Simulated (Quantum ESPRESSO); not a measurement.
# NaMgF3 (Neighborite): zone-centre phonons, part 2 of 4

Aim: the zone-centre modes of NaMgF3 (Neighborite).

Quantum ESPRESSO 7.5; DFT LDA, scalar-relativistic, plane waves, PseudoDojo norm-conserving pseudopotentials.

So far. Step 2 (A probe with smearing): A gap of 5.9 eV opens on this mesh, so the crystal is taken as an insulator; the start stands at -2.9 GPa. Step 4 (Ground state): The cell stands at -0.013 GPa, close enough for phonons.

The database entry behind the starting cell lists a temperature of 1273 K, so it need not match the best structure at ambient conditions.

### Step 5. Linear response at Γ

At q = 0 one unit cell holds all displacements; symmetry groups them into irreducible representations that are solved one by one. The response to a field gives ε∞ and the Born charges, which polar modes need.

The input, ph.in:

```
phonons
 &inputph
    prefix='x',
    outdir='./tmp',
    fildyn='g.dyn',
    tr2_ph=1.0d-18,
    epsil=.true.,
 /
0.000000000000 0.000000000000 0.000000000000
```

Run with:

```sh
OMP_NUM_THREADS=1 mpirun -n 4 ph.x -nk 4 -in ph.in > ph.out
```

The log of the run:

```text
[banners, grids, parts of the stress and lines that vanish by symmetry left out]
[banner, memory and clock lines left out]
Program PHONON v.7.5

     ./tmp/x.save/

     IMPORTANT: XC functional enforced from input :
     Exchange-correlation= PW
                           (   1   4   0   0   0   0   0)
     Any further DFT definition will be discarded
     Please, verify this is what you really want

     G-vector sticks info

     Reading collected, re-writing distributed wavefunctions in ./tmp/

     Number and degeneracy of irreps per q-point
       N         xq(1)         xq(2)         xq(3)   N irreps
       1   0.000000000   0.000000000   0.000000000       5
        3   3   3   3   3

     Calculation of q =    0.0000000   0.0000000   0.0000000

     phonons

     bravais-lattice index     =            0
     lattice parameter (alat)  =       7.2371  a.u.
     unit-cell volume          =     379.0404 (a.u.)^3
     number of atoms/cell      =            5
     number of atomic types    =            3
     kinetic-energy cut-off    =      97.0000  Ry
     charge density cut-off    =     388.0000  Ry
     convergence threshold     =      1.0E-18
     beta                      =       0.7000
     number of iterations used =            4
     Exchange-correlation= PW
                           (   1   4   0   0   0   0   0)

     celldm(1)=    7.23705  celldm(2)=    0.00000  celldm(3)=    0.00000
     celldm(4)=    0.00000  celldm(5)=    0.00000  celldm(6)=    0.00000

     crystal axes: (cart. coord. in units of alat)
               a(1) = (  1.0000  0.0000  0.0000 )
               a(2) = (  0.0000  1.0000  0.0000 )
               a(3) = (  0.0000  0.0000  1.0000 )

     reciprocal axes: (cart. coord. in units 2 pi/alat)
               b(1) = (  1.0000  0.0000  0.0000 )
               b(2) = (  0.0000  1.0000  0.0000 )
               b(3) = (  0.0000  0.0000  1.0000 )

     Atoms inside the unit cell:

     Cartesian axes

     site n.  atom      mass           positions (alat units)
        1  Na     22.9898   tau(    1) = (    0.00000    0.00000    0.00000  )
        2  Mg     24.3050   tau(    2) = (    0.50000    0.50000    0.50000  )
        3  F      18.9984   tau(    3) = (    0.50000    0.50000    0.00000  )
        4  F      18.9984   tau(    4) = (    0.00000    0.50000    0.50000  )
        5  F      18.9984   tau(    5) = (    0.50000    0.00000    0.50000  )

     Computing dynamical matrix for
                    q = (   0.0000000   0.0000000   0.0000000 )

     49 Sym.Ops. (with q -> -q+G )

     G cutoff =  514.7492  (  48885 G-vectors)     FFT grid: ( 45, 45, 45)
     number of k points=    35
                       cart. coord. in units 2pi/alat
        k(    1) = (   0.0000000   0.0000000   0.0000000), wk =   0.0039062
        k(    2) = (   0.0000000   0.0000000   0.1250000), wk =   0.0234375
        k(    3) = (   0.0000000   0.0000000   0.2500000), wk =   0.0234375
        [... further k-points left out ...]

     PseudoPot. # 1 for Na read from file:
     ./pseudo/Na.upf
     Pseudo is Norm-conserving, Zval =  9.0

     PseudoPot. # 2 for Mg read from file:
     ./pseudo/Mg.upf
     Pseudo is Norm-conserving, Zval = 10.0

     PseudoPot. # 3 for F  read from file:
     ./pseudo/F.upf
     Pseudo is Norm-conserving + core correction, Zval =  7.0

     Mode symmetry, O_h (m-3m)  point group:

     Electric field:
     Dielectric constant
     Born effective charges as d Force / d E

     Atomic displacements:
     There are    5 irreducible representations

     Representation     1      3 modes -  To be done

     Representation     2      3 modes -  To be done

     Representation     3      3 modes -  To be done

     Representation     4      3 modes -  To be done

     Representation     5      3 modes -  To be done

     Alpha used in Ewald sum =   2.8000

     Electric Fields Calculation

      iter #   1   av.it.:   6.3
      thresh= 1.000E-02 alpha_mix =  0.700 |ddv_scf|^2 =  9.516E-09

      [... iterations left out ...]
      iter #   7   av.it.:  13.0
      thresh= 4.134E-10 alpha_mix =  0.700 |ddv_scf|^2 =  3.791E-19

     End of electric fields calculation

          Dielectric constant in cartesian axis

          (       1.984515159       0.000000000       0.000000000 )
          (       0.000000000       1.984515159       0.000000000 )
          (       0.000000000       0.000000000       1.984515159 )

          Effective charges (d Force / dE) in cartesian axis without acoustic sum rule applied (asr)

           atom    1  Na    Mean Z*:        1.13949
      Ex  (        1.13949        0.00000        0.00000 )
      Ey  (        0.00000        1.13949        0.00000 )
      Ez  (        0.00000        0.00000        1.13949 )
           atom    2  Mg    Mean Z*:        1.90039
      Ex  (        1.90039        0.00000        0.00000 )
      Ey  (        0.00000        1.90039        0.00000 )
      Ez  (        0.00000        0.00000        1.90039 )
           atom    3  F     Mean Z*:       -1.01313
      Ex  (       -0.88879        0.00000        0.00000 )
      Ey  (        0.00000       -0.88879        0.00000 )
      Ez  (        0.00000        0.00000       -1.26183 )
           atom    4  F     Mean Z*:       -1.01313
      Ex  (       -1.26183        0.00000        0.00000 )
      Ey  (        0.00000       -0.88879        0.00000 )
      Ez  (        0.00000        0.00000       -0.88879 )
           atom    5  F     Mean Z*:       -1.01313
      Ex  (       -0.88879        0.00000        0.00000 )
      Ey  (        0.00000       -1.26183        0.00000 )
      Ez  (        0.00000        0.00000       -0.88879 )

          Effective charges Sum: Mean:        0.00048
              0.00048        0.00000        0.00000
              0.00000        0.00048        0.00000
              0.00000        0.00000        0.00048

          Effective charges (d Force / dE) in cartesian axis with asr applied:
           atom    1  Na    Mean Z*:        1.13940
      E*x (        1.13940        0.00000        0.00000 )
      E*y (        0.00000        1.13940        0.00000 )
      E*z (        0.00000        0.00000        1.13940 )
           atom    2  Mg    Mean Z*:        1.90030
      E*x (        1.90030        0.00000        0.00000 )
      E*y (        0.00000        1.90030        0.00000 )
      E*z (        0.00000        0.00000        1.90030 )
           atom    3  F     Mean Z*:       -1.01323
      E*x (       -0.88888        0.00000        0.00000 )
      E*y (        0.00000       -0.88888        0.00000 )
      E*z (        0.00000        0.00000       -1.26193 )
           atom    4  F     Mean Z*:       -1.01323
      E*x (       -1.26193        0.00000        0.00000 )
      E*y (        0.00000       -0.88888        0.00000 )
      E*z (        0.00000        0.00000       -0.88888 )
           atom    5  F     Mean Z*:       -1.01323
      E*x (       -0.88888        0.00000        0.00000 )
      E*y (        0.00000       -1.26193        0.00000 )
      E*z (        0.00000        0.00000       -0.88888 )

     Representation #   1 modes #   1   2   3

     Self-consistent Calculation

      iter #   1   av.it.:   6.7
      thresh= 1.000E-02 alpha_mix =  0.700 |ddv_scf|^2 =  4.556E-07

      [... iterations left out ...]
      iter #   8   av.it.:  13.3
      thresh= 1.268E-10 alpha_mix =  0.700 |ddv_scf|^2 =  3.545E-20

     End of self-consistent calculation

     Convergence has been achieved

     Representation #   2 modes #   4   5   6

     Self-consistent Calculation

      iter #   1   av.it.:   6.8
      thresh= 1.000E-02 alpha_mix =  0.700 |ddv_scf|^2 =  1.325E-06

      [... iterations left out ...]
      iter #   8   av.it.:  12.8
      thresh= 2.748E-10 alpha_mix =  0.700 |ddv_scf|^2 =  1.369E-19

     End of self-consistent calculation

     Convergence has been achieved

     Representation #   3 modes #   7   8   9

     Self-consistent Calculation

      iter #   1   av.it.:   6.1
      thresh= 1.000E-02 alpha_mix =  0.700 |ddv_scf|^2 =  8.676E-07

      [... iterations left out ...]
      iter #   8   av.it.:  12.6
      thresh= 1.696E-10 alpha_mix =  0.700 |ddv_scf|^2 =  3.110E-20

     End of self-consistent calculation

     Convergence has been achieved

     Representation #   4 modes #  10  11  12

     Self-consistent Calculation

      iter #   1   av.it.:   7.0
      thresh= 1.000E-02 alpha_mix =  0.700 |ddv_scf|^2 =  9.936E-07

      [... iterations left out ...]
      iter #   8   av.it.:  13.2
      thresh= 1.446E-10 alpha_mix =  0.700 |ddv_scf|^2 =  6.094E-20

     End of self-consistent calculation

     Convergence has been achieved

     Representation #   5 modes #  13  14  15

     Self-consistent Calculation

      iter #   1   av.it.:   6.4
      thresh= 1.000E-02 alpha_mix =  0.700 |ddv_scf|^2 =  3.697E-07

      [... iterations left out ...]
      iter #   7   av.it.:  12.2
      thresh= 1.952E-10 alpha_mix =  0.700 |ddv_scf|^2 =  5.410E-21

     End of self-consistent calculation

     Convergence has been achieved

     Number of q in the star =    1
     List of q in the star:
          1   0.000000000   0.000000000   0.000000000

          Dielectric constant in cartesian axis

          (       1.984515159       0.000000000       0.000000000 )
          (       0.000000000       1.984515159       0.000000000 )
          (       0.000000000       0.000000000       1.984515159 )

          Effective charges (d Force / dE) in cartesian axis without acoustic sum rule applied (asr)

           atom    1  Na    Mean Z*:        1.13949
      Ex  (        1.13949        0.00000        0.00000 )
      Ey  (        0.00000        1.13949        0.00000 )
      Ez  (        0.00000        0.00000        1.13949 )
           atom    2  Mg    Mean Z*:        1.90039
      Ex  (        1.90039        0.00000        0.00000 )
      Ey  (        0.00000        1.90039        0.00000 )
      Ez  (        0.00000        0.00000        1.90039 )
           atom    3  F     Mean Z*:       -1.01313
      Ex  (       -0.88879        0.00000        0.00000 )
      Ey  (        0.00000       -0.88879        0.00000 )
      Ez  (        0.00000        0.00000       -1.26183 )
           atom    4  F     Mean Z*:       -1.01313
      Ex  (       -1.26183        0.00000        0.00000 )
      Ey  (        0.00000       -0.88879        0.00000 )
      Ez  (        0.00000        0.00000       -0.88879 )
           atom    5  F     Mean Z*:       -1.01313
      Ex  (       -0.88879        0.00000        0.00000 )
      Ey  (        0.00000       -1.26183        0.00000 )
      Ez  (        0.00000        0.00000       -0.88879 )

          Effective charges Sum: Mean:        0.00048
              0.00048        0.00000        0.00000
              0.00000        0.00048        0.00000
              0.00000        0.00000        0.00048

          Effective charges (d Force / dE) in cartesian axis with asr applied:
           atom    1  Na    Mean Z*:        1.13940
      E*x (        1.13940        0.00000        0.00000 )
      E*y (        0.00000        1.13940        0.00000 )
      E*z (        0.00000        0.00000        1.13940 )
           atom    2  Mg    Mean Z*:        1.90030
      E*x (        1.90030        0.00000        0.00000 )
      E*y (        0.00000        1.90030        0.00000 )
      E*z (        0.00000        0.00000        1.90030 )
           atom    3  F     Mean Z*:       -1.01323
      E*x (       -0.88888        0.00000        0.00000 )
      E*y (        0.00000       -0.88888        0.00000 )
      E*z (        0.00000        0.00000       -1.26193 )
           atom    4  F     Mean Z*:       -1.01323
      E*x (       -1.26193        0.00000        0.00000 )
      E*y (        0.00000       -0.88888        0.00000 )
      E*z (        0.00000        0.00000       -0.88888 )
           atom    5  F     Mean Z*:       -1.01323
      E*x (       -0.88888        0.00000        0.00000 )
      E*y (        0.00000       -1.26193        0.00000 )
      E*z (        0.00000        0.00000       -0.88888 )

     Diagonalizing the dynamical matrix

     q = (    0.000000000   0.000000000   0.000000000 )

 **************************************************************************
     freq (    1) =      -1.871757 [THz] =     -62.435107 [cm-1]
     freq (    2) =      -1.871757 [THz] =     -62.435107 [cm-1]
     freq (    3) =      -1.871757 [THz] =     -62.435107 [cm-1]
     freq (    4) =       0.173796 [THz] =       5.797196 [cm-1]
     freq (    5) =       0.173796 [THz] =       5.797196 [cm-1]
     freq (    6) =       0.173796 [THz] =       5.797196 [cm-1]
     freq (    7) =       3.708919 [THz] =     123.716214 [cm-1]
     freq (    8) =       3.708919 [THz] =     123.716214 [cm-1]
     freq (    9) =       3.708919 [THz] =     123.716214 [cm-1]
     freq (   10) =       8.589288 [THz] =     286.507816 [cm-1]
     freq (   11) =       8.589288 [THz] =     286.507816 [cm-1]
     freq (   12) =       8.589288 [THz] =     286.507816 [cm-1]
     freq (   13) =      17.756306 [THz] =     592.286609 [cm-1]
     freq (   14) =      17.756306 [THz] =     592.286609 [cm-1]
     freq (   15) =      17.756306 [THz] =     592.286609 [cm-1]
 **************************************************************************

     Mode symmetry, O_h (m-3m)  point group:

     freq (   1-   3) =        -62.4  [cm-1]   --> T_1u G_15  G_4- I
     freq (   4-   6) =          5.8  [cm-1]   --> T_1u G_15  G_4- I
     freq (   7-   9) =        123.7  [cm-1]   --> T_2u G_25  G_5-
     freq (  10-  12) =        286.5  [cm-1]   --> T_1u G_15  G_4- I
     freq (  13-  15) =        592.3  [cm-1]   --> T_1u G_15  G_4- I
```

Run time: 11 min. Hardware: 4 MPI ranks of Arm Neoverse V2, shared host; 46 min of CPU time.

This step gave:

```
miss of the charge sum rule                                       : 4.70e-4 e
largest acoustic frequency at the zone centre before the sum rule : 5.8 cm⁻¹
highest optical zone-centre mode (no LO-TO term)                  : 592.3 cm⁻¹
lowest optical zone-centre mode                                   : -62.44 cm⁻¹
mean high-frequency dielectric constant                           : 1.984
largest Born charge in size (third of the trace)                  : 1.900 e
```

Born charge (rows field, columns displacement), before the sum rule (e), principal values of the symmetric part by kind of site:

```
atom  atoms with these values    low  middle   high   mean
 Na1                        1   1.14    1.14   1.14   1.14
 Mg2                        1   1.90    1.90   1.90   1.90
  F3                        3  -1.26   -0.89  -0.89  -1.01
```

In full for F3:

```
-0.89  0.00  0.00
 0.00 -0.89  0.00
 0.00  0.00 -1.26
```

High-frequency dielectric tensor:

```
1.98 0.00 0.00
0.00 1.98 0.00
0.00 0.00 1.98
```

The acoustic modes at Γ come out as far as 5.8 cm⁻¹ from zero, where they should vanish, a small numerical error; the Born charges miss their sum rule by 4.7e-4 e, which is good. The lowest optical mode is imaginary, 62i cm⁻¹, an instability at this level and on this k mesh.

### Step 6. Zone-centre analysis

A rigid shift of the crystal must cost nothing, but grids and finite bases break this; the acoustic sum rule is imposed before the matrix is diagonalised again. With Born charges the intensities follow; a static dielectric tensor has no meaning with imaginary modes.

The input, dynmat.in:

```
 &input
    fildyn='g.dyn',
    asr='simple',
    fileig='dynmat.eig',
    lperm=.true.,
 /
```

Run with:

```sh
dynmat.x -in dynmat.in > dynmat.out
```

The log of the run:

```text
[banner, memory and clock lines left out]
Program DYNMAT v.7.5

     Reading Dynamical Matrix from file g.dyn
     ...Force constants read
     ...epsilon and Z* read
     A direction for q was not specified:TO-LO splitting will be absent

     Polarizability (A^3 units)
     multiply by 0.752915 for Clausius-Mossotti correction
         4.400495    0.000000    0.000000
         0.000000    4.400495    0.000000
         0.000000    0.000000    4.400495

     IR activities are in (D/A)^2/amu units

# mode   [cm-1]    [THz]      IR
    1    -64.67   -1.9387    2.8255
    2    -64.67   -1.9387    2.8255
    3    -64.67   -1.9387    2.8255
    4     -0.00   -0.0000    0.0000
    5     -0.00   -0.0000    0.0000
    6      0.00    0.0000    0.0000
    7    123.74    3.7097    0.0000
    8    123.74    3.7097    0.0000
    9    123.74    3.7097    0.0000
   10    286.67    8.5941    1.5804
   11    286.67    8.5941    1.5804
   12    286.67    8.5941    1.5804
   13    592.36   17.7586    4.1775
   14    592.36   17.7586    4.1775
   15    592.36   17.7586    4.1775

Electronic dielectric permittivity tensor (relative, adimensional)
         1.984515    0.000000    0.000000
         0.000000    1.984515    0.000000
         0.000000    0.000000    1.984515

 ... with zone-center polar mode contributions
         3.166823    0.000000    0.000000
         0.000000    3.166823   -0.000000
         0.000000   -0.000000    3.166823

[end of the log left out, with the tail of the file of modes that dynmat.x writes under the same name]
```

Elapsed: 0.45 s, on 1 thread.

Numbers from this step:

| Quantity | Value |
| --- | --- |
| highest optical zone-centre mode (no LO-TO term) | 592.4 cm⁻¹ |
| lowest optical zone-centre mode | -64.67 cm⁻¹ |

Unit eigenvectors of the mass-weighted matrix after the sum rule; no LO-TO term. Modes at Γ, with each element's share of the kinetic energy (negative means imaginary):

```
mode  frequency (cm⁻¹)  Na %  Mg %  F %
   1             -64.7    73     1   26
   2             -64.7    73     1   26
   3             -64.7    73     1   26
   4               0.0    22    23   55
   5               0.0    22    23   55
   6               0.0    22    23   55
   7             123.7     0     0  100
   8             123.7     0     0  100
   9             123.7     0     0  100
  10             286.7     5    42   53
  11             286.7     5    42   53
  12             286.7     5    42   53
  13             592.4     0    34   66
  14             592.4     0    34   66
  15             592.4     0    34   66
```

Displacements in mode 1 (-64.7 cm⁻¹), the largest set to 1:
```
Na1  0.10 -0.02  1.00
Mg2 -0.01  0.00 -0.10
F3  -0.04  0.01 -0.17
F4  -0.02  0.01 -0.45
F5  -0.04  0.00 -0.45
```

Displacements in mode 12 (286.7 cm⁻¹), the largest set to 1:
```
Na1 -0.06 -0.13 -0.36
Mg2  0.16  0.36  1.00
F3  -0.12 -0.27  0.67
F4   0.11 -0.27 -0.76
F5  -0.12  0.24 -0.76
```

Degenerate modes summed, no LO-TO term; imaginary modes left out. Lines of the infrared spectrum (strongest = 100):

```
position (cm⁻¹)  lines merged  IR intensity, relative
            124             3                     0.0
            287             3                      38
            592             3                     100
```

The rule also moves an optical mode by 2.2 cm⁻¹.

### Step 7. Modes along a direction of q (1 0 0)

A longitudinal polar mode sets up a macroscopic field that stiffens it; the term hangs on the direction from which q goes to zero.

The input, dynmat.in:

```
 &input
    fildyn='g.dyn',
    asr='simple',
    fileig='dynmat.eig',
    q(1)=1.0,
    q(2)=0.0,
    q(3)=0.0,
 /
```

Run with:

```sh
dynmat.x -in dynmat.in > dynmat.out
```

The log of the run:

```text
[banner, memory and clock lines left out]
Program DYNMAT v.7.5

     Reading Dynamical Matrix from file g.dyn
     ...Force constants read
     ...epsilon and Z* read

     Polarizability (A^3 units)
     multiply by 0.752915 for Clausius-Mossotti correction
         4.400495    0.000000    0.000000
         0.000000    4.400495    0.000000
         0.000000    0.000000    4.400495

     IR activities are in (D/A)^2/amu units

# mode   [cm-1]    [THz]      IR
    1    -64.67   -1.9387    2.8255
    2    -64.67   -1.9387    2.8255
    3     -0.00   -0.0000    0.0000
    4      0.00    0.0000    0.0000
    5      0.00    0.0000    0.0000
    6    123.74    3.7097    0.0000
    7    123.74    3.7097    0.0000
    8    123.74    3.7097    0.0000
    9    161.56    4.8433    0.7538
   10    286.67    8.5941    1.5804
   11    286.67    8.5941    1.5804
   12    340.76   10.2156    1.6622
   13    592.36   17.7586    4.1775
   14    592.36   17.7586    4.1775
   15    671.50   20.1310    6.1674

[end of the log left out, with the tail of the file of modes that dynmat.x writes under the same name]
```

Elapsed: 0.44 s, on 1 thread.

Read from the output:

```
highest mode moved by the LO-TO term : 671.5 cm⁻¹
```

Zone-centre frequencies as printed; negative means imaginary. Modes:

```
mode  frequency (cm⁻¹)
   1            -64.67
   2            -64.67
   3                 0
   4                 0
   5                 0
   6             123.7
   7             123.7
   8             123.7
   9             161.6
  10             286.7
  11             286.7
  12             340.8
  13             592.4
  14             592.4
  15             671.5
```

The field moves 3 modes; the highest of them now lies at 672 cm⁻¹, where the highest that moved away lay at 592.

(Continued in part 3 of 4.)

[Host names and launcher messages were left out of these logs when they were recorded.]

[Logs are printed without paths, hosts, clocks, repeated set-up lines and the standing remarks that a program may print on its own settings, such as how far it seeks lower states.]

[Hosts, paths, dates, database ids (printed as entryN), source tags and the programs' standing remarks are cut or masked in the printed files.]
